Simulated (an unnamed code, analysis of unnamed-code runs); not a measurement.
## Migration in Li2CdCl4 (Imma): H transfer from Cl to Cl, charge 0

Aim: the barrier of one jump in Li2CdCl4 (Imma) at charge 0: H transfer from Cl to Cl. The model is a cell of 56 host atoms with 1 H put in; H is the atom that moves.

Method: plane-wave PAW DFT, PBEsol; nudged elastic band between two relaxed defect structures, in the unnamed code.

## 1. The starting structure

The cell holds 57 atoms: 16 Li, 8 Cd, 32 Cl and 1 H. Its edges and angles: a = 12.949 Å, b = 12.809 Å, c = 10.609 Å, α = 66.4°, β = 65.0°, γ = 48.6°. It derives from Li2CdCl4 (space group Imma). Nearest the centre at fractional (0.752, 0.502, 0.498): H57 at 0.46 Å, Cl27 at 1.76 Å, Cl36 at 1.76 Å, Li8 at 1.85 Å, Li11 at 1.85 Å, Cl32 at 3.13 Å, Cl39 at 3.13 Å, Cd20 at 3.21 Å.

The cell's shortest repeat is 10.6 Å.

## 2. Relaxation of the start point, charge 0

A barrier is counted from a minimum, so both ends are relaxed first. Small random displacements break the symmetry of the ideal sites, so that the defect can distort if it gains by it. The cell holds an odd number of electrons, so the run is spin-polarised with the moment held at 1 μB.

q0_M1.start/input.yaml reads:

```yaml
crystal:
  lattice:
    - [0.0, 7.62069338, 10.46883164]
    - [7.38023042, 0.0, 10.46883164]
    - [7.38023042, 7.62069338, 0.0]
  atoms:
    - { symbol: Li, position: [0.19605462, 0.44605462, 0.05394538] }
    - { symbol: Li, position: [0.44605462, 0.69605462, 0.30394538] }
    - { symbol: Li, position: [0.69605462, 0.94605462, 0.55394538] }
    - { symbol: Li, position: [0.94605462, 0.19605462, 0.80394538] }
    - { symbol: Li, position: [0.125, 0.625, 0.625] }
    - { symbol: Li, position: [0.375, 0.875, 0.875] }
    - { symbol: Li, position: [0.625, 0.125, 0.125] }
    - { symbol: Li, position: [0.875, 0.375, 0.375] }
    - { symbol: Li, position: [0.125, 0.125, 0.125] }
    - { symbol: Li, position: [0.375, 0.375, 0.375] }
    - { symbol: Li, position: [0.625, 0.625, 0.625] }
    - { symbol: Li, position: [0.875, 0.875, 0.875] }
    - { symbol: Li, position: [0.05394538, 0.80394538, 0.19605462] }
    - { symbol: Li, position: [0.30394538, 0.05394538, 0.44605462] }
    - { symbol: Li, position: [0.55394538, 0.30394538, 0.69605462] }
    - { symbol: Li, position: [0.80394538, 0.55394538, 0.94605462] }
    - { symbol: Cd, position: [0.0, 0.0, 0.5] }
    - { symbol: Cd, position: [0.25, 0.25, 0.75] }
    - { symbol: Cd, position: [0.5, 0.5, 0.0] }
    - { symbol: Cd, position: [0.75, 0.75, 0.25] }
    - { symbol: Cd, position: [0.0, 0.5, 0.5] }
    - { symbol: Cd, position: [0.25, 0.75, 0.75] }
    - { symbol: Cd, position: [0.5, 0.0, 0.0] }
    - { symbol: Cd, position: [0.75, 0.25, 0.25] }
    - { symbol: Cl, position: [0.13698115, 0.11817834, 0.88182166] }
    - { symbol: Cl, position: [0.38698115, 0.36817834, 0.13182166] }
    - { symbol: Cl, position: [0.63698115, 0.61817834, 0.38182166] }
    - { symbol: Cl, position: [0.88698115, 0.86817834, 0.63182166] }
    - { symbol: Cl, position: [0.24656242, 0.7496538, 0.50343758] }
    - { symbol: Cl, position: [0.49656242, 0.9996538, 0.75343758] }
    - { symbol: Cl, position: [0.74656242, 0.2496538, 0.00343758] }
    - { symbol: Cl, position: [0.99656242, 0.4996538, 0.25343758] }
    - { symbol: Cl, position: [0.11817834, 0.63698115, 0.86301885] }
    - { symbol: Cl, position: [0.36817834, 0.88698115, 0.11301885] }
    - { symbol: Cl, position: [0.61817834, 0.13698115, 0.36301885] }
    - { symbol: Cl, position: [0.86817834, 0.38698115, 0.61301885] }
    - { symbol: Cl, position: [0.2496538, 0.24656242, 0.0003462] }
    - { symbol: Cl, position: [0.4996538, 0.49656242, 0.2503462] }
    - { symbol: Cl, position: [0.7496538, 0.74656242, 0.5003462] }
    - { symbol: Cl, position: [0.9996538, 0.99656242, 0.7503462] }
    - { symbol: Cl, position: [0.0003462, 0.00343758, 0.2496538] }
    - { symbol: Cl, position: [0.2503462, 0.25343758, 0.4996538] }
    - { symbol: Cl, position: [0.5003462, 0.50343758, 0.7496538] }
    - { symbol: Cl, position: [0.7503462, 0.75343758, 0.9996538] }
    - { symbol: Cl, position: [0.13182166, 0.61301885, 0.38698115] }
    - { symbol: Cl, position: [0.38182166, 0.86301885, 0.63698115] }
    - { symbol: Cl, position: [0.63182166, 0.11301885, 0.88698115] }
    - { symbol: Cl, position: [0.88182166, 0.36301885, 0.13698115] }
    - { symbol: Cl, position: [0.00343758, 0.5003462, 0.74656242] }
    - { symbol: Cl, position: [0.25343758, 0.7503462, 0.99656242] }
    - { symbol: Cl, position: [0.50343758, 0.0003462, 0.24656242] }
    - { symbol: Cl, position: [0.75343758, 0.2503462, 0.49656242] }
    - { symbol: Cl, position: [0.11301885, 0.13182166, 0.36817834] }
    - { symbol: Cl, position: [0.36301885, 0.38182166, 0.61817834] }
    - { symbol: Cl, position: [0.61301885, 0.63182166, 0.86817834] }
    - { symbol: Cl, position: [0.86301885, 0.88182166, 0.11817834] }
    - { symbol: H, position: [0.721293, 0.53221, 0.46779] }
basis:
  ecutwfc: 420
  xc_grid: 2
hamiltonian:
  xc: pbesol
kpoints:
  mp_grid: { grid: [1, 1, 1], shift: [0.25, 0.25, 0.25] }
magnetization:
  spin_polarized: true
  initial_magnetization: 1
  spin_locking: { lock_magnetization: hard }
scf:
  occupations: { method: fixed }
  max_iter: 100
output:
  forces: true
relax:
  f_tol: 0.02
  max_steps: 70
  random_displacement: { amplitude: 0.03, seed: 41 }
```

The run is started by

```bash
$ dft run input.yaml --threads 4 --pin off --max-ram 14131MiB --backend cpu --events-out ev --progress --plain --runs-dir out
```

Numbers of over 12 decimals in the logs are rounded to 6 here.

The program printed:

```text
[... repeated set-up lines and file paths are left out, and long positions are rounded to six places ...]
The last accepted step is kept in <dir> (removed where the run ends without a failure and the disk answers)
Engine: dft, aarch64-unknown-linux-gnu
Pseudopotentials: kind: paw
Pseudopotential: Li, paw, valence charge 3, recommended cutoff 420 eV (normal), Li.paw
Pseudopotential: Cd, paw, valence charge 20, recommended cutoff 420 eV (normal), Cd.paw
Pseudopotential: Cl, paw, valence charge 7, recommended cutoff 420 eV (normal), Cl.paw
Pseudopotential: H, paw, valence charge 1, recommended cutoff 420 eV (normal), H.paw
Functional definition: PBEsol
  exchange = pbesol_x
  correlation = pbesol_c
Crystal: 57 atoms, lattice volume = 1177.586 Å³
Basis set: ecut = 420 eV, 23051 PW (Γ), exchange–correlation on 180×180×144 points (8 copies of the dense FFT grid, shifted against one another)
Bands: 274, of which v1, the nominal top of the filled ones, is band 217 counted from 1 (216 counted from 0)
Symmetry: 1 space group operations
k-points: 1
Non-local potential: Li, projectors of the file, l = 0: 3, l = 1: 2, l = 2: 1
Non-local potential: Cd, projectors of the file, l = 0: 3, l = 1: 2, l = 2: 2, l = 3: 1
Non-local potential: Cl, projectors of the file, l = 0: 2, l = 1: 2, l = 2: 2
Non-local potential: H, projectors of the file, l = 0: 2, l = 1: 1
PAW form: soft (Blöchl's): semilocal exchange-correlation on the pseudo side does not see the compensation charge
PAW frozen core: Cd, regenerated for the run's functional, and the local potential with it (the file was generated under x = pbe(κ = 0.804, μ = 0.219515), c = pbe(β = 0.066725))
PAW frozen core: Cl, regenerated for the run's functional, and the local potential with it (the file was generated under x = pbe(κ = 0.804, μ = 0.219515), c = pbe(β = 0.066725))
PAW one-centre angular grid: Li, 110 points (default); XC on 64 Gauss nodes
PAW one-centre angular grid: Cd, 590 points (default); XC on 64 Gauss nodes
PAW one-centre angular grid: Cl, 110 points (default); XC on 64 Gauss nodes
PAW one-centre angular grid: H, 110 points (default); XC on 64 Gauss nodes
Initial density: superposition of atomic densities (chi_scale 0.1, normalization cell, long waves kept (reshape's long-wave potential 0.20 eV rms))
Starting moments: Σ|m| = 1 μB on 57 of 57 sites
Initial wavefunctions: pseudopotential atomic-orbital guess
Functional: x = pbesol(κ = 0.804, μ = 0.123457), c = pbesol(β = 0.046)
SCF iter   1: F=—  HF=-102799.215697 eV  |F-HF|=—  |Δ(HF+E_count)|=         —  Δρ=4.18e-2 (↑4.10e-2 ↓4.18e-2)  dr2=1.03e2  dr2_m=1.44e-2  M=1.000 μB ∫|m|=1.006 μB  β_m=0.30  ethr=3.10e-3  ⟨swp⟩=5.0  Hψ=1596  notcnv=0  defer=102
preconditioner: auto → Resta (q_TF=auto, 2.309 Å⁻¹)  ε∞=3.1  [insulator: Δε(μ)=0.347 eV  Ē_g=13.848 eV  n_scr=242 (ndim 8)  ℏωp=19.9 eV  f_vac=0.007  ε∞_Penn≈3.1]
spin=Collinear: Resta preconditioning applied to the charge; magnetization (m = ρ↑ − ρ↓) channel mixes plain (no charge-response kernel on spin).
SCF iter   2: F=—  HF=-102771.672376 eV  |F-HF|=—  |Δ(HF+E_count)|=    2.75e1  Δρ=2.02e-2 (↑1.96e-2 ↓2.02e-2)  dr2=2.73e1  dr2_m=7.80e-3  M=1.000 μB ∫|m|=1.009 μB  β_m=0.44  ethr=3.10e-3  ⟨swp⟩=3.0  Hψ=1041  notcnv=0  defer=104
SCF iter   3: F=—  HF=-102762.608828 eV  |F-HF|=—  |Δ(HF+E_count)|=    9.06e0  Δρ=5.16e-3 (↑5.03e-3 ↓5.16e-3)  dr2=1.08e0  dr2_m=1.82e-3  M=1.000 μB ∫|m|=1.034 μB  β_m=0.72  ethr=3.10e-3  ⟨swp⟩=3.0  Hψ=972  notcnv=0  defer=108
SCF iter   4: F=—  HF=-102762.462191 eV  |F-HF|=—  |Δ(HF+E_count)|=   1.47e-1  Δρ=5.66e-3 (↑5.66e-3 ↓1.69e-3)  dr2=1.20e0  dr2_m=8.06e-2  M=1.000 μB ∫|m|=1.084 μB  β_m=0.64  ethr=2.49e-4  ⟨swp⟩=3.0  Hψ=940  notcnv=0  defer=111
SCF iter   5: F=—  HF=-102762.437144 eV  |F-HF|=—  |Δ(HF+E_count)|=   2.50e-2  Δρ=1.70e-3 (↑1.70e-3 ↓9.46e-4)  dr2=1.59e-1  dr2_m=4.76e-3  M=1.000 μB ∫|m|=1.041 μB  β_m=0.57  ethr=2.49e-4  ⟨swp⟩=3.0  Hψ=995  notcnv=0  defer=111
SCF iter   6: F=—  HF=-102762.417163 eV  |F-HF|=—  |Δ(HF+E_count)|=   2.00e-2  Δρ=9.12e-4 (↑9.12e-4 ↓3.75e-4)  dr2=3.71e-2  dr2_m=1.83e-3  M=1.000 μB ∫|m|=1.044 μB  β_m=0.79  ethr=3.67e-5  ⟨swp⟩=3.0  Hψ=729  notcnv=0  defer=111
SCF iter   7: F=—  HF=-102762.420804 eV  |F-HF|=—  |Δ(HF+E_count)|=   3.64e-3  Δρ=3.54e-4 (↑3.54e-4 ↓1.12e-4)  dr2=4.31e-3  dr2_m=3.58e-4  M=1.000 μB ∫|m|=1.047 μB  β_m=0.85  ethr=8.58e-6  ⟨swp⟩=3.0  Hψ=923  notcnv=0  defer=111
SCF iter   8: F=—  HF=-102762.422961 eV  |F-HF|=—  |Δ(HF+E_count)|=   2.16e-3  Δρ=1.77e-4 (↑1.77e-4 ↓4.08e-5)  dr2=1.54e-3  dr2_m=7.97e-5  M=1.000 μB ∫|m|=1.049 μB  β_m=0.88  ethr=9.95e-7  ⟨swp⟩=2.0  Hψ=791  notcnv=0  defer=101
SCF iter   9: F=—  HF=-102762.422999 eV  |F-HF|=—  |Δ(HF+E_count)|=   3.85e-5  Δρ=3.39e-5 (↑3.39e-5 ↓1.62e-5)  dr2=2.09e-5  dr2_m=2.73e-6  M=1.000 μB ∫|m|=1.049 μB  β_m=0.91  ethr=3.55e-7  ⟨swp⟩=2.0  Hψ=630  notcnv=0  defer=101
SCF iter  10: F=—  HF=-102762.423017 eV  |F-HF|=—  |Δ(HF+E_count)|=   1.84e-5  Δρ=2.35e-5 (↑2.35e-5 ↓8.94e-6)  dr2=2.29e-5  dr2_m=1.42e-6  M=1.000 μB ∫|m|=1.049 μB  β_m=0.91  ethr=2.31e-9  ⟨swp⟩=4.0  Hψ=1616  notcnv=0
SCF iter  11: F=—  HF=-102762.423019 eV  |F-HF|=—  |Δ(HF+E_count)|=   2.03e-6  Δρ=6.45e-6 (↑6.45e-6 ↓3.93e-6)  dr2=1.59e-6  dr2_m=6.34e-8  M=1.000 μB ∫|m|=1.049 μB  β_m=0.83  ethr=2.31e-9  ⟨swp⟩=2.0  Hψ=1847  notcnv=0
SCF iter  12: F=-102762.423019 eV  HF=-102762.423019 eV  |F-HF|=6.71e-9  |Δ(HF+E_count)|=   1.24e-7  Δρ=2.03e-6 (↑2.03e-6 ↓9.88e-7)  dr2=1.74e-7  dr2_m=8.27e-9  M=1.000 μB ∫|m|=1.049 μB  ethr=3.66e-10  ⟨swp⟩=3.0  Hψ=1168  notcnv=0
SCF 1 converged in 12 iterations: F = -102762.423019 eV  dr2 = 1.74e-7
  greatest PAW one-centre occupation: 1.000 electrons in one spin orbital (limit 2), on the Cd atom at site 19 (counted from 0), in its partial waves of l = 0
relax step   1: F+E_penalty+E_count = -102762.42301948 eV  Δ(F+E_penalty+E_count) = +0.000e0 eV  max|allowed force component| = 2.196e0 eV/Å  Δτ_max = 0.0000 Å  (12 SCF iters, dr2 threshold 1.00e-5 eV, accepted)
[... the SCF cycles and remarks between the steps are left out from here to the last step ...]
relax step   2: F+E_penalty+E_count = -102763.39543209 eV  Δ(F+E_penalty+E_count) = -9.724e-1 eV  max|allowed force component| = 7.045e-1 eV/Å  Δτ_max = 0.1948 Å  (6 SCF iters, dr2 threshold 1.00e-4 eV, accepted)
relax step   3: F+E_penalty+E_count = -102763.69177310 eV  Δ(F+E_penalty+E_count) = -2.963e-1 eV  max|allowed force component| = 6.520e-1 eV/Å  Δτ_max = 0.1949 Å  (6 SCF iters, dr2 threshold 3.10e-5 eV, accepted)
relax step   4: F+E_penalty+E_count = -102763.74205046 eV  Δ(F+E_penalty+E_count) = -5.028e-2 eV  max|allowed force component| = 8.173e-2 eV/Å  Δτ_max = 0.0758 Å  (5 SCF iters, dr2 threshold 4.38e-5 eV, accepted)
relax step   5: F+E_penalty+E_count = -102763.75115296 eV  Δ(F+E_penalty+E_count) = -9.103e-3 eV  max|allowed force component| = 7.888e-2 eV/Å  Δτ_max = 0.0336 Å  (6 SCF iters, dr2 threshold 4.17e-7 eV, accepted)
relax step   6: F+E_penalty+E_count = -102763.74966570 eV  Δ(F+E_penalty+E_count) = +1.487e-3 eV  max|allowed force component| = 8.692e-2 eV/Å  Δτ_max = 0.2000 Å  (8 SCF iters, rejected (line search))
relax step   7: F+E_penalty+E_count = -102763.75663621 eV  Δ(F+E_penalty+E_count) = -5.483e-3 eV  max|allowed force component| = 6.427e-2 eV/Å  Δτ_max = 0.1000 Å  (7 SCF iters, accepted)
relax step   8: F+E_penalty+E_count = -102763.75768395 eV  Δ(F+E_penalty+E_count) = -1.048e-3 eV  max|allowed force component| = 1.522e-2 eV/Å  Δτ_max = 0.0338 Å  (5 SCF iters, dr2 threshold 2.74e-6 eV, accepted)
iter 1 solved again at ethr=1.12e-10 eV; its pass at ethr=3.10e-3 eV (dr2=4.86e-7 eV) is discarded
SCF iter   1: F=—  HF=-102763.757684 eV  |F-HF|=—  |Δ(HF+E_count)|=         —  Δρ=2.93e-6 (↑2.93e-6 ↓2.92e-6)  dr2=4.86e-7  dr2_m=4.50e-10  M=1.000 μB ∫|m|=1.047 μB  β_m=0.30  ethr=1.12e-10  ⟨swp⟩=1.0  Hψ=1176  notcnv=0  defer=98
SCF iter   2: F=—  HF=-102763.757684 eV  |F-HF|=—  |Δ(HF+E_count)|=   9.74e-8  Δρ=2.14e-6 (↑2.13e-6 ↓2.14e-6)  dr2=2.90e-7  dr2_m=1.80e-10  M=1.000 μB ∫|m|=1.047 μB  β_m=0.65  ethr=1.12e-10  ⟨swp⟩=1.0  Hψ=450  notcnv=0  defer=98
SCF iter   3: F=-102763.757684 eV  HF=-102763.757684 eV  |F-HF|=1.16e-8  |Δ(HF+E_count)|=   2.02e-7  Δρ=4.65e-7 (↑4.65e-7 ↓4.62e-7)  dr2=1.90e-8  dr2_m=1.11e-11  M=1.000 μB ∫|m|=1.047 μB  ethr=2.31e-11  ⟨swp⟩=2.0  Hψ=1376  notcnv=0
SCF 9 converged in 3 iterations: F = -102763.757684 eV  dr2 = 1.90e-8
relax step   9: F+E_penalty+E_count = -102763.75768406 eV  Δ(F+E_penalty+E_count) = -1.067e-7 eV  max|allowed force component| = 1.532e-2 eV/Å  Δτ_max = 0.0000 Å  (3 SCF iters, accepted)
SCF converged after 3 iterations
Magnetization: 1.0000 μB (217.0000 up, 216.0000 down)
Absolute magnetization: 1.0572 μB (∫|ρ↑−ρ↓|, with the PAW one-centre terms)
Spin contamination: 0.0003 ħ² per cell (⟨S²⟩ above its minimum at these occupations)
Per-site moments (μB) at R_I (Å): [(0.00207376, 0.968864), (0.00185005, 0.946529), (0.00199327, 0.969375), [... 54 left out ...]
Free energy (F): -102763.757684 eV
Harris-Foulkes:  -102763.757684 eV  (|F-HF|=1.16e-8)
Internal energy: -102763.757684 eV  (E = F + TS)
E sigma→0 (E₀):  -102763.757684 eV
Fermi energy:    6.396948 (↑ 6.396948, ↓ 2.591901) eV
--- Per-component energies (eV) ---
  E_band       = -6402.153355
  E_kinetic    = 9557.128317
  E_local      = -48297.659454  (includes V_loc(G=0)·N_el)
  E_nonlocal   = 706.677007
  E_hartree    = 20977.989001
  E_xc         = -4971.984411
  E_vxc        = -5882.227474  (∫ρ·V_xc dr)
  E_paw        = -52977.685861  (= ΣΔE_a)
  E_vpaw       = -4442.054318  (= ΣTr[D̂ρ^β])
  E_aug_tail   = 0.002356  (compensation charges beyond the density's cutoff)
  E_ewald      = -27763.470144
  E_core_change = 5.245505  (= ΣΔE_core)
  E_smearing   = -0.000000  (= −TS)
  E_closure    = 0.000000  (closes the sum)
  Σ components = -102763.757684   (vs F -102763.757684, Δ=0.00e0)
--- Forces (eV/Å), atoms counted from 1 ---
  atom   1  Li    -0.00187329     0.00076330    -0.00122130
  atom   2  Li    -0.00017132    -0.00434085     0.00402458
  [... 5 atoms left out ...]
  atom   8  Li    -0.00734586    -0.00319019    -0.00088978
  [... 2 atoms left out ...]
  atom  11  Li     0.00699678     0.00040183    -0.00057590
  [... 8 atoms left out ...]
  atom  20  Cd     0.00246330     0.00230665    -0.00071080
  atom  21  Cd     0.00328259     0.00941531     0.00167409
  [... 5 atoms left out ...]
  atom  27  Cl    -0.00075129     0.01374365    -0.00269542
  [... 4 atoms left out ...]
  atom  32  Cl     0.00085187    -0.00165156     0.00074977
  [... 3 atoms left out ...]
  atom  36  Cl    -0.00081258     0.00593148    -0.01285649
  [... 2 atoms left out ...]
  atom  39  Cl    -0.00353104    -0.00254070     0.00211976
  [... 12 atoms left out ...]
  atom  52  Cl     0.00394358     0.00040044    -0.01259158
  [... 4 atoms left out ...]
  atom  57  H      0.00042553    -0.01292270     0.00850963
  max |Σ_I F_I| component: 4.13e-5 eV/Å
--- Relaxed structure (9 steps of the walk, 8 accepted, 0 SCFs on fresh bases) ---
  F+E_penalty+E_count = -102763.75768406 eV   max|allowed force component| = 1.532e-2 eV/Å
  atoms:
    - { symbol: Li, position: [0.199485, 0.442747, 0.050719] }
    - { symbol: Li, position: [0.408820, 0.702432, 0.297679] }
    [... 5 atoms left out ...]
    - { symbol: Li, position: [0.921779, 0.343951, 0.347296] }
    [... 2 atoms left out ...]
    - { symbol: Li, position: [0.612340, 0.653120, 0.656187] }
    [... 8 atoms left out ...]
    - { symbol: Cd, position: [0.763970, 0.757743, 0.242141] }
    - { symbol: Cd, position: [0.000946, 0.504761, 0.495539] }
    [... 5 atoms left out ...]
    - { symbol: Cl, position: [0.634489, 0.611064, 0.389567] }
    [... 4 atoms left out ...]
    - { symbol: Cl, position: [0.999400, 0.496710, 0.250777] }
    [... 3 atoms left out ...]
    - { symbol: Cl, position: [0.848824, 0.400661, 0.599500] }
    [... 2 atoms left out ...]
    - { symbol: Cl, position: [0.746267, 0.749365, 0.503631] }
    [... 12 atoms left out ...]
    - { symbol: Cl, position: [0.757777, 0.252626, 0.491996] }
    [... 4 atoms left out ...]
    - { symbol: H, position: [0.714718, 0.510563, 0.489701] }
```

Run time: 3.4 min. Hardware: 4 threads of Arm Neoverse V1, shared host; peak memory 3.1 GiB; 13 min of CPU time.

Relaxation path:

```
step  energy less that of the first step (eV)  largest force component (eV/Å)
   1                                   0.0000                          2.1959
   2                                  -0.9724                          0.7045
   3                                  -1.2688                          0.6520
   4                                  -1.3190                          0.0817
   5                                  -1.3281                          0.0789
   6                                  -1.3266                          0.0869
   7                                  -1.3336                          0.0643
   8                                  -1.3347                          0.0152
   9                                  -1.3347                          0.0153
```

Relaxation step 6 was tried and not accepted.

The atoms that moved most (Å, from the sites as typed, ahead of the random displacement, the mean shift of all atoms taken out):

```
atom      dx      dy      dz  length
 Li8  -0.435   0.140   0.160   0.485
Li11   0.436   0.136   0.157   0.483
 Li2  -0.001  -0.337  -0.328   0.470
 H57   0.000   0.112  -0.300   0.320
Cl36  -0.001  -0.256  -0.064   0.264
Cd20  -0.003   0.041   0.223   0.227
Cl56  -0.001  -0.029   0.193   0.195
Cl53  -0.125   0.102   0.010   0.162
```

Neighbours of H57 at the end:

```
atom  distance (Å)
Cl27         1.391
Cl36         1.876
Li11         2.370
 Li8         2.371
Cl43         2.953
Cl52         2.956
Cl39         3.407
Cl32         3.412
Cd20         3.452
```

Numbers from this step:

```yaml
free_energy: -102763.7577 eV
total_moment: 1 μB
integral_of_the_absolute_spin_density: 1.057 μB
spin_contamination: 2.75e-4
r_m_s_move_of_the_farther_half_of_the_atoms: 0.06183 Å
largest_move_from_the_ideal_geometry_of_this_structure_a_common_shift_of_the_far_atoms_taken_out: 0.4848 Å
```

The relaxation gained 1.335 eV and ended with a largest force component of 0.015 eV/Å.

(Continued in part 2 of 4.)

[Logs are printed without paths, hosts, clocks, repeated set-up lines and the standing remarks that a program may print on its own settings, such as how far it seeks lower states.]

[Hosts, paths, dates, database ids (printed as entryN), source tags and the programs' standing remarks are cut or masked in the printed files.]
